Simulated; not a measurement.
# Barriers and T(E) in SiC/Be2C/ZrN, part 2 of 5

Aim: where the metal's Fermi level sits in the semiconductor's gap in SiC/Be2C/ZrN, and what the stack passes. The semiconductor is SiC zinc blende(111), undoped, with its far face capped by hydrogen, and the metal is ZrN rock salt(111), with Be2C fluorite(111) between them (whole trilayers). After relaxation the nearest pair at the metal is Zr–Be at 2.57 Å, at a slant. The common net has a side of 3.079 Å, which strains the semiconductor by -0.6 %, the layer between by +0.6 % and the metal by -5.3 %, against typed lattice constants near PBE's. The first steps treat the bulk crystals alone.

PBE DFT, plane waves, PAW files (the session's first sound run).

So far: The starting structure; The strained electrode, electrode SiC zinc blende(111).

## Step 3: The strained electrode, electrode ZrN rock salt(111)

System of this step: ZrN. Symmetry: R-3m, No. 166, trigonal system. Conventional cell: a = 3.079 Å, b = 3.079 Å, c = 8.265 Å, α = 90.00°, β = 90.00°, γ = 120.00°. Nearest to Zr lie 6 N at 2.25 Å. N has 6 Zr at 2.25 Å nearest. Farther neighbours and most contacts between anions are not listed.

The electrode is held to the junction's net and relaxed along the normal; its spacing is used for the ideal lead layers.

Contents of input.yaml:

```yaml
crystal:
  lattice:
    - [3.079, 0.0, 0.0]
    - [-1.5395, 2.6664922183, 0.0]
    - [0.0, 0.0, 8.2652520726]
  atoms:
    - { symbol: Zr, position: [0.0, 0.0, 0.0] }
    - { symbol: "N", position: [0.3333333333, 0.6666666667, 0.1666666667] }
    - { symbol: Zr, position: [0.6666666667, 0.3333333333, 0.3333333333] }
    - { symbol: "N", position: [0.0, 0.0, 0.5] }
    - { symbol: Zr, position: [0.3333333333, 0.6666666667, 0.6666666667] }
    - { symbol: "N", position: [0.6666666667, 0.3333333333, 0.8333333333] }
kpoints:
  mp_grid: { grid: [12, 12, 4] }
scf:
  occupations: { method: fermi_dirac, width: 0.1 }
  max_iter: 150
hamiltonian:
  xc: pbe
relax:
  f_tol: 0.01
  max_steps: 40
  cell: { fix: [a, b, angles] }
```

Command:

```
$ dft run input.yaml --threads 4 --pin off --max-ram 16384MiB --backend cpu --events-out ev --progress --plain --runs-dir out
```

Numbers of over 12 decimals in the logs are rounded to 6 here.

Log:

```text
[...]
Crystal: 6 atoms, lattice volume = 67.859 Å³
Basis set: ecut = 420 eV, 1335 PW (Γ), exchange–correlation on 48×48×120 points (8 copies of the dense FFT grid, shifted against one another)
Bands: 32, of which v1, the nominal top of the filled ones, is band 26 counted from 1 (25 counted from 0)
Symmetry: 36 space group operations
[...]
k-points: 69 of 576
[...]
SCF iter   1: F=—  HF=-13713.354884 eV  |F-HF|=—  |Δ(HF+E_count)|=         —  Δρ=2.35e-3  dr2=3.41e-3  ethr=1.77e-3  ⟨swp⟩=4.7  Hψ=8635  notcnv=0
[...]
SCF iter   6: F=-13713.352631 eV  HF=-13713.352631 eV  |F-HF|=2.93e-9  |Δ(HF+E_count)|=   3.60e-9  Δρ=3.80e-6  dr2=6.24e-9  ethr=1.96e-10  ⟨swp⟩=4.0  Hψ=6923  notcnv=0
SCF 1 converged in 6 iterations: F = -13713.352631 eV  dr2 = 6.24e-9
[...]
relax step   1: F+E_penalty+E_count = -13713.35263136 eV  Δ(F+E_penalty+E_count) = +0.000e0 eV  max|allowed force component| = 1.128e-26 eV/Å  Δτ_max = 0.0000 Å  P = +20.113 GPa  Ω = 67.859 Å³  fix = [a, b, alpha, beta, gamma]  reactions: a +28.782, b +28.782 GPa  (6 SCF iters, dr2 threshold 1.00e-7 eV, accepted)
Crystal: 6 atoms, lattice volume = 68.491 Å³
[...]
SCF iter   5: F=-13713.352405 eV  HF=-13713.352405 eV  |F-HF|=3.00e-9  |Δ(HF+E_count)|=   4.15e-8  Δρ=6.30e-6  dr2=2.03e-8  ethr=1.18e-9  ⟨swp⟩=4.0  Hψ=7213  notcnv=0
SCF 2 converged in 5 iterations: F = -13713.352405 eV  dr2 = 2.03e-8
relax step   2: F+E_penalty+E_count = -13713.35240513 eV  Δ(F+E_penalty+E_count) = +2.262e-4 eV  max|allowed force component| = 5.530e-27 eV/Å  Δτ_max = 0.0000 Å  P = +17.078 GPa  Ω = 68.491 Å³  energy of the carried Pulay correction = -1.470e-3 eV  fix = [a, b, alpha, beta, gamma]  reactions: a +26.673, b +26.673 GPa  (5 SCF iters, dr2 threshold 6.00e-7 eV, accepted)
Crystal: 6 atoms, lattice volume = 68.218 Å³
[...]
SCF iter   4: F=-13713.354867 eV  HF=-13713.354867 eV  |F-HF|=1.66e-8  |Δ(HF+E_count)|=   3.15e-6  Δρ=1.73e-5  dr2=1.57e-7  ethr=1.18e-9  ⟨swp⟩=2.9  Hψ=8977  notcnv=0
SCF 3 converged in 4 iterations: F = -13713.354867 eV  dr2 = 1.57e-7
relax step   3: F+E_penalty+E_count = -13713.35486711 eV  Δ(F+E_penalty+E_count) = -2.462e-3 eV  max|allowed force component| = 7.314e-26 eV/Å  Δτ_max = 0.0000 Å  P = +18.372 GPa  Ω = 68.218 Å³  energy of the carried Pulay correction = -8.362e-4 eV  fix = [a, b, alpha, beta, gamma]  reactions: a +27.569, b +27.569 GPa  (4 SCF iters, dr2 threshold 6.00e-7 eV, accepted)
[...]
SCF iter   5: F=-13713.355719 eV  HF=-13713.355719 eV  |F-HF|=3.64e-12  |Δ(HF+E_count)|=  3.78e-10  Δρ=1.41e-7  dr2=4.07e-12  ethr=1.00e-12  ⟨swp⟩=3.0  Hψ=9548  notcnv=0
SCF 4 converged in 5 iterations: F = -13713.355719 eV  dr2 = 4.07e-12
relax step   4: F+E_penalty+E_count = -13713.35571884 eV  Δ(F+E_penalty+E_count) = -8.517e-4 eV  max|allowed force component| = 1.367e-28 eV/Å  Δτ_max = 0.0000 Å  P = +18.391 GPa  Ω = 68.218 Å³  fix = [a, b, alpha, beta, gamma]  reactions: a +27.579, b +27.579 GPa  stress off target by 1.41e-2 GPa on what of the cell is left free  SCF on the basis re-selected at this cell (its energy is not comparable with the rows above)  (5 SCF iters)
basis re-selected at this cell: Δ(F+E_penalty+E_count) = -8.517e-4 eV, ΔP = +0.019 GPa vs the last step (what re-selecting the basis moved, of the pressure what is left beyond the Pulay correction that the steps carried, after the strain that the cell walked since its last selection, with what the two solves' SCF thresholds leave and, on support functions, any second-order correction that the steps lacked; it is no m [...]
SCF converged after 5 iterations
Free energy (F): -13713.355719 eV
[...]
Internal energy: -13713.299520 eV  (E = F + TS)
E sigma→0 (E₀):  -13713.327619 eV
Entropy (-TS):   -0.056199 eV (-9.367 meV/atom)
Fermi energy:    18.716771 eV
[...]
--- Stress (GPa, compression-positive) ---
       27.579345       0.000000      -0.000000
       -0.000000      27.579345       0.000000
       -0.000000       0.000000       0.014089
  P = ⅓ Tr σ = 18.3909 GPa (183.909 kbar)
--- Relaxed structure (3 steps of the walk, 3 accepted, 1 SCFs on fresh bases) ---
[...]
cell:  # Å, volume = 68.2178 Å³
    - [3.079000, 0, 0]
    - [-1.539500, 2.666492, 0]
    - [0, 0, 8.308978]
  atoms:
    - { symbol: Zr, position: [0, 0, 0] }
    - { symbol: N, position: [0.333333, 0.666667, 0.166667] }
    - { symbol: Zr, position: [0.666667, 0.333333, 0.333333] }
    - { symbol: N, position: [0, 0, 0.500000] }
    - { symbol: Zr, position: [0.333333, 0.666667, 0.666667] }
    - { symbol: N, position: [0.666667, 0.333333, 0.833333] }
```

Run time: 7.5 s. Hardware: 4 threads of Arm Neoverse V1, shared host; peak memory 0.46 GiB; 29 s of CPU time.

This run has no spin polarisation although its electron count is odd.

Step by step:

| step | energy less that of the first step (eV) | largest force component (eV/Å) | pressure (GPa) | volume (Å³) |
| --- | --- | --- | --- | --- |
| 1 | 0.0000 | 0.0000 | 20.11 | 67.86 |
| 2 | 0.0002 | 0.0000 | 17.08 | 68.49 |
| 3 | -0.0022 | 0.0000 | 18.37 | 68.22 |
| 4* | -0.0031 | 0.0000 | 18.39 | 68.22 |

Relaxation steps marked * repeat the geometry before them on a plane-wave basis chosen anew for their cell, so energy and pressure can jump there.

The run keeps the 36 symmetry operations that it works with, so distortions that break them were not tested.

| conventional cell, symmetrised | before | after | change |
| --- | --- | --- | --- |
| a (Å) | 3.079 | 3.079 | +0.0 % |
| b (Å) | 3.079 | 3.079 | +0.0 % |
| c (Å) | 8.265 | 8.309 | +0.5 % |
| volume (Å³/atom) | 11.31 | 11.37 | +0.5 % |

Final coordinates:

```cif
data_structure
_symmetry_space_group_name_H-M 'P 1'
_symmetry_Int_Tables_number 1
_cell_length_a 3.0790
_cell_length_b 3.0790
_cell_length_c 8.3090
_cell_angle_alpha 90.000
_cell_angle_beta 90.000
_cell_angle_gamma 120.000
_cell_volume 68.22
loop_
_atom_site_label
_atom_site_type_symbol
_atom_site_fract_x
_atom_site_fract_y
_atom_site_fract_z
_atom_site_occupancy
Zr1 Zr 0.00000 0.00000 0.00000 1
N2 N 0.33333 0.66667 0.16667 1
Zr3 Zr 0.66667 0.33333 0.33333 1
N4 N 0.00000 0.00000 0.50000 1
Zr5 Zr 0.33333 0.66667 0.66667 1
N6 N 0.66667 0.33333 0.83333 1
```

Numbers from this step:

```
free energy  : -13713.3557 eV
Fermi energy : 18.72 eV
pressure     : 18.39 GPa
```

## Step 4: Relaxation

System of this step: SiC/Be2C/ZrN. The cell holds 21 atoms: 6 C, 3 Si, 6 Be, 3 Zr, 2 N and 1 H. Cell: a = 3.079 Å, b = 3.079 Å, c = 36.715 Å, α = 90.0°, β = 90.0°, γ = 120.0°. Vacuum lies along c.

The bonds at the contact set its dipole, and with it the barrier heights, so the interface is relaxed first in a short slab. The dipole correction removes the field between the unlike outer faces.

Contents of input.yaml:

```yaml
crystal:
  lattice:
    - [3.079, 0.0, 0.0]
    - [-1.5395, 2.6664922183, 0.0]
    - [0.0, 0.0, 36.7148789227]
  atoms:
    - { symbol: C, position: [0.0, 0.0, 0.2178953121] }
    - { symbol: Si, position: [0.33333333, 0.66666667, 0.2351849988] }
    - { symbol: C, position: [0.33333333, 0.66666667, 0.2870540591] }
    - { symbol: Si, position: [0.66666667, 0.33333333, 0.3043437458] }
    - { symbol: C, position: [0.66666667, 0.33333333, 0.3562128061] }
    - { symbol: Si, position: [0.0, 0.0, 0.3735024929] }
    - { symbol: Be, position: [0.33333333, 0.66666667, 0.4049646027] }
    - { symbol: C, position: [0.66666667, 0.33333333, 0.4219201281] }
    - { symbol: Be, position: [0.0, 0.0, 0.4388756536] }
    - { symbol: Be, position: [0.66666667, 0.33333333, 0.4727867044] }
    - { symbol: C, position: [0.0, 0.0, 0.4897422298] }
    - { symbol: Be, position: [0.33333333, 0.66666667, 0.5066977552] }
    - { symbol: Be, position: [0.0, 0.0, 0.540608806] }
    - { symbol: C, position: [0.33333333, 0.66666667, 0.5575643315] }
    - { symbol: Be, position: [0.66666667, 0.33333333, 0.5745198569] }
    - { symbol: Zr, position: [0.0, 0.0, 0.6320247146] }
    - { symbol: "N", position: [0.33333333, 0.66666667, 0.669544708] }
    - { symbol: Zr, position: [0.66666667, 0.33333333, 0.7070647013] }
    - { symbol: "N", position: [0.0, 0.0, 0.7445846946] }
    - { symbol: Zr, position: [0.33333333, 0.66666667, 0.7821046879] }
    - { symbol: H, position: [0.0, 0.0, 0.1879347066] }
kpoints:
  mp_grid: { grid: [8, 8, 1] }
scf:
  occupations: { method: fermi_dirac, width: 0.1 }
  max_iter: 150
hamiltonian:
  xc: pbe
efield:
  axis: 3
  dipole_correction: true
relax:
  f_tol: 0.04
  max_steps: 60
output:
  forces: true
```

Log:

```text
[...]
Crystal: 21 atoms, lattice volume = 301.434 Å³
Basis set: ecut = 420 eV, 5871 PW (Γ), exchange–correlation on 48×48×500 points (8 copies of the dense FFT grid, shifted against one another)
Bands: 69, of which v1, the nominal top of the filled ones, is band 48 counted from 1 (47 counted from 0)
Symmetry: 6 space group operations
[...]
k-points: 10 of 64 (time reversal used)
[...]
SCF iter   1: F=—  HF=-17308.092894 eV  |F-HF|=—  |Δ(HF+E_count)|=         —  Δρ=9.28e-3  dr2=6.86e0  ethr=1.77e-3  p=-0.153 e·Å  D=-9.21e-2 V/Å  ΔV_dip=3.38 eV  dr2_dipole=1.96e0  V_vac-E_F(+/−)=5.37/1.99 eV  ⟨swp⟩=10.9  Hψ=4444  notcnv=0  defer=32
efield: sawtooth ramp at fractional position 0.9350 (placed from the atoms, in the widest stretch of the axis that holds none; the zero of the levels goes with the place), width 0.1000; the density the first Hamiltonian is built on has a dipole p = -0.153 e·Å; the dipole correction subtracts the counter field D = -9.21e-2 V/Å, which shifts the + side's vacuum level by +3.38 eV against the − side's; the planar-averaged density in the ramp window peaks in size at 4.2e-4 e/Å³
[...]
SCF iter   2: F=—  HF=-17308.030112 eV  |F-HF|=—  |Δ(HF+E_count)|=   6.28e-2  Δρ=8.47e-3  dr2=1.60e0  ethr=1.77e-3  p=0.026 e·Å  D=1.54e-2 V/Å  ΔV_dip=-0.56 eV  dr2_dipole=8.23e-1  V_vac-E_F(+/−)=4.55/5.12 eV  ⟨swp⟩=3.3  Hψ=1132  notcnv=0  defer=65
[...]
SCF iter   9: F=-17307.848534 eV  HF=-17307.848571 eV  |F-HF|=3.70e-5  |Δ(HF+E_count)|=   1.40e-5  Δρ=2.80e-5  dr2=2.36e-5  ethr=4.21e-8  p=-0.055 e·Å  D=-3.31e-2 V/Å  ΔV_dip=1.22 eV  dr2_dipole=1.48e-5  V_vac-E_F(+/−)=4.48/3.26 eV  ⟨swp⟩=4.0  Hψ=2531  notcnv=0
WARN: efield: at this solve's end the planar-averaged density reaches 7.83e-5 e/Å³ inside the ramp window [0.9078, 0.0623] (bound 1e-5 e/Å³); the window's nearer edge stands 4.61 Å from this solve's nearest atom along the axis. Its work functions, free energy, forces, stress, dipole, levels and responses can be off, and this figure does not tell by how much. A short vacuum, a low `basis.ecutwfc` or `basis.ecutrho_ratio` and negative occupations (`scf.occupations.method`) can put density there. See the manual's quickstart, § The vacuum guard
SCF 1 converged in 9 iterations: F = -17307.848534 eV  dr2 = 2.36e-5
[...]
relax step   1: F+E_penalty+E_count = -17307.84853383 eV  Δ(F+E_penalty+E_count) = +0.000e0 eV  max|allowed force component| = 4.389e0 eV/Å  Δτ_max = 0.0000 Å  (9 SCF iters, dr2 threshold 4.00e-5 eV, accepted)
[...]
SCF iter   1: F=—  HF=-17310.156166 eV  |F-HF|=—  |Δ(HF+E_count)|=         —  Δρ=1.68e-2  dr2=3.44e0  ethr=3.10e-3  p=-0.055 e·Å  D=-3.31e-2 V/Å  ΔV_dip=1.22 eV  dr2_dipole=2.19e0  V_vac-E_F(+/−)=4.52/3.31 eV  ⟨swp⟩=5.2  Hψ=2416  notcnv=0  defer=32
efield: sawtooth ramp at fractional position 0.9350 (handed on by an earlier solve), width 0.1000; the density the first Hamiltonian is built on has a dipole p = -0.055 e·Å; the dipole correction subtracts the counter field D = -3.31e-2 V/Å, which shifts the + side's vacuum level by +1.22 eV against the − side's; the planar-averaged density in the ramp window peaks in size at 6.6e-5 e/Å³
[...]
SCF iter   2: F=—  HF=-17309.916041 eV  |F-HF|=—  |Δ(HF+E_count)|=   2.40e-1  Δρ=8.03e-3  dr2=4.10e-1  ethr=3.10e-3  p=-0.039 e·Å  D=-2.34e-2 V/Å  ΔV_dip=0.86 eV  dr2_dipole=8.03e-3  V_vac-E_F(+/−)=4.44/3.58 eV  ⟨swp⟩=2.5  Hψ=1234  notcnv=0  defer=73
[...]
SCF iter   7: F=-17309.820910 eV  HF=-17309.820923 eV  |F-HF|=1.38e-5  |Δ(HF+E_count)|=   6.44e-6  Δρ=3.90e-5  dr2=1.79e-5  ethr=1.05e-7  p=-0.059 e·Å  D=-3.53e-2 V/Å  ΔV_dip=1.30 eV  dr2_dipole=2.55e-7  V_vac-E_F(+/−)=4.48/3.18 eV  ⟨swp⟩=3.6  Hψ=2498  notcnv=0
[...]
SCF 2 converged in 7 iterations: F = -17309.820910 eV  dr2 = 1.79e-5
relax step   2: F+E_penalty+E_count = -17309.82090953 eV  Δ(F+E_penalty+E_count) = -1.972e0 eV  max|allowed force component| = 3.456e0 eV/Å  Δτ_max = 0.1950 Å  (7 SCF iters, dr2 threshold 1.00e-4 eV, accepted)
[...]
SCF iter   7: F=-17310.909248 eV  HF=-17310.909320 eV  |F-HF|=7.18e-5  |Δ(HF+E_count)|=   8.00e-6  Δρ=8.52e-5  dr2=6.42e-5  ethr=1.05e-7  p=-0.057 e·Å  D=-3.42e-2 V/Å  ΔV_dip=1.25 eV  dr2_dipole=1.56e-5  V_vac-E_F(+/−)=4.48/3.23 eV  ⟨swp⟩=3.9  Hψ=2542  notcnv=0
[...]
SCF 3 converged in 7 iterations: F = -17310.909248 eV  dr2 = 6.42e-5
relax step   3: F+E_penalty+E_count = -17310.90924835 eV  Δ(F+E_penalty+E_count) = -1.088e0 eV  max|allowed force component| = 1.558e0 eV/Å  Δτ_max = 0.1948 Å  (7 SCF iters, dr2 threshold 1.00e-4 eV, accepted)
[...]
relax step   4: F+E_penalty+E_count = -17311.34468774 eV  Δ(F+E_penalty+E_count) = -4.354e-1 eV  max|allowed force component| = 8.013e-1 eV/Å  Δτ_max = 0.1931 Å  (7 SCF iters, dr2 threshold 1.00e-4 eV, accepted)
[...]
relax step   5: F+E_penalty+E_count = -17311.48728189 eV  Δ(F+E_penalty+E_count) = -1.426e-1 eV  max|allowed force component| = 1.660e-1 eV/Å  Δτ_max = 0.2000 Å  (7 SCF iters, dr2 threshold 1.00e-4 eV, accepted)
[...]
relax step   6: F+E_penalty+E_count = -17311.50563114 eV  Δ(F+E_penalty+E_count) = -1.835e-2 eV  max|allowed force component| = 1.155e-1 eV/Å  Δτ_max = 0.0807 Å  (8 SCF iters, dr2 threshold 1.72e-6 eV, accepted)
[...]
relax step   7: F+E_penalty+E_count = -17311.50633269 eV  Δ(F+E_penalty+E_count) = -7.016e-4 eV  max|allowed force component| = 2.398e-1 eV/Å  Δτ_max = 0.0450 Å  (9 SCF iters, accepted)
[...]
relax step   8: F+E_penalty+E_count = -17311.50867763 eV  Δ(F+E_penalty+E_count) = -2.345e-3 eV  max|allowed force component| = 7.090e-2 eV/Å  Δτ_max = 0.0248 Å  (5 SCF iters, dr2 threshold 2.78e-5 eV, accepted)
SCF iter   1: F=—  HF=-17311.510971 eV  |F-HF|=—  |Δ(HF+E_count)|=         —  Δρ=8.96e-4  dr2=2.02e-2  ethr=2.36e-4  p=-0.066 e·Å  D=-3.94e-2 V/Å  ΔV_dip=1.44 eV  dr2_dipole=5.50e-3  V_vac-E_F(+/−)=4.50/3.05 eV  ⟨swp⟩=2.0  Hψ=1253  notcnv=0  defer=76
[...]
SCF iter   8: F=-17311.509512 eV  HF=-17311.509513 eV  |F-HF|=8.62e-8  |Δ(HF+E_count)|=   3.38e-8  Δρ=2.14e-6  dr2=7.41e-8  ethr=1.05e-10  p=-0.066 e·Å  D=-3.94e-2 V/Å  ΔV_dip=1.45 eV  dr2_dipole=3.92e-8  V_vac-E_F(+/−)=4.50/3.05 eV  ⟨swp⟩=5.0  Hψ=2383  notcnv=0
[...]
SCF 9 converged in 8 iterations: F = -17311.509512 eV  dr2 = 7.41e-8
relax step   9: F+E_penalty+E_count = -17311.50951249 eV  Δ(F+E_penalty+E_count) = -8.349e-4 eV  max|allowed force component| = 9.993e-3 eV/Å  Δτ_max = 0.0128 Å  (8 SCF iters, accepted)
SCF converged after 8 iterations
Free energy (F): -17311.509512 eV
[...]
Internal energy: -17311.356805 eV  (E = F + TS)
E sigma→0 (E₀):  -17311.433159 eV
Entropy (-TS):   -0.152707 eV (-7.272 meV/atom)
Fermi energy:    6.863555 eV
Dipole field:    D = -0.039648 V/Å  (p = -0.066047 e·Å, saw-weighted, corrected)
Work function:   Φ+ = 4.4994 eV   Φ− = 3.0453 eV
Levels:          The Fermi level and band energies are counted from a zero that moves with the ramp; work functions are not
Vacuum region:   at the solve's end the planar-averaged density reaches 9.00e-5 e/Å³ inside the ramp window [0.9078, 0.0623] (bound 1e-5 e/Å³)
[...]
--- Forces (eV/Å), atoms counted from 1 ---
  atom   1  C      0.00000000    -0.00000000     0.00061717
  atom   2  Si     0.00000000     0.00000000    -0.00062566
  atom   3  C      0.00000000    -0.00000000     0.00058248
  atom   4  Si     0.00000000     0.00000000     0.00179504
  atom   5  C      0.00000000    -0.00000000    -0.00198906
  atom   6  Si     0.00000000     0.00000000    -0.00170450
  atom   7  Be     0.00000000    -0.00000000     0.00133975
  atom   8  C      0.00000000     0.00000000    -0.00496332
  atom   9  Be     0.00000000     0.00000000     0.00999139
  atom  10  Be     0.00000000    -0.00000000    -0.00169348
  atom  11  C     -0.00000000     0.00000000     0.00080076
  atom  12  Be     0.00000000     0.00000000    -0.00540727
  atom  13  Be     0.00000000    -0.00000000    -0.00241460
  atom  14  C      0.00000000     0.00000000     0.00726871
  atom  15  Be     0.00000000     0.00000000    -0.00927360
  atom  16  Zr     0.00000000    -0.00000000     0.00379285
  atom  17  N      0.00000000    -0.00000000    -0.00040981
  atom  18  Zr    -0.00000000    -0.00000000    -0.00216526
  atom  19  N      0.00000000    -0.00000000    -0.00087630
  atom  20  Zr    -0.00000000     0.00000000     0.00530860
  atom  21  H      0.00000000     0.00000000     0.00000094
  max |Σ_I F_I| component: 2.52e-5 eV/Å
--- Relaxed structure (9 steps of the walk, 9 accepted, 0 SCFs on fresh bases) ---
  F+E_penalty+E_count = -17311.50951249 eV   max|allowed force component| = 9.993e-3 eV/Å
  atoms:
    - { symbol: C, position: [-6.294921066705599e-17, 1.7175769146483383e-17, 0.200385] }
    - { symbol: Si, position: [0.333333, 0.666667, 0.216742] }
    - { symbol: C, position: [0.333333, 0.666667, 0.268370] }
    - { symbol: Si, position: [0.666667, 0.333333, 0.285642] }
    - { symbol: C, position: [0.666667, 0.333333, 0.337369] }
    - { symbol: Si, position: [-6.565110735053766e-17, 1.64037986654821e-17, 0.354477] }
    - { symbol: Be, position: [0.333333, 0.666667, 0.416459] }
    - { symbol: C, position: [0.666667, 0.333333, 0.435213] }
    - { symbol: Be, position: [-1.6455014583409832e-17, 3.04598251703898e-17, 0.447435] }
    - { symbol: Be, position: [0.666667, 0.333333, 0.484702] }
    - { symbol: C, position: [-5.105116950520023e-18, 3.370265306549785e-17, 0.504666] }
    - { symbol: Be, position: [0.333333, 0.666667, 0.517903] }
    - { symbol: Be, position: [-7.774200736449597e-18, 3.2940057698089236e-17, 0.554036] }
    - { symbol: C, position: [0.333333, 0.666667, 0.575542] }
    - { symbol: Be, position: [0.666667, 0.333333, 0.584466] }
    - { symbol: Zr, position: [-2.644080420104125e-17, 2.7606742422487906e-17, 0.634985] }
    - { symbol: N, position: [0.333333, 0.666667, 0.673034] }
    - { symbol: Zr, position: [0.666667, 0.333333, 0.711261] }
    - { symbol: N, position: [-2.592008361704041e-17, 2.7755519732202476e-17, 0.747837] }
    - { symbol: Zr, position: [0.333333, 0.666667, 0.784329] }
    - { symbol: H, position: [-6.321010944548555e-17, 1.7101226638360462e-17, 0.170278] }
```

Run time: 51 s. Hardware: 4 threads; peak memory 0.86 GiB.

(Part 2 of 5 ends here.)

[Logs are printed without paths, hosts, clocks, repeated set-up lines and the standing remarks that a program may print on its own settings, such as how far it seeks lower states.]

[Hosts, paths, dates, database ids (printed as entryN), source tags and the programs' standing remarks are cut or masked in the printed files.]
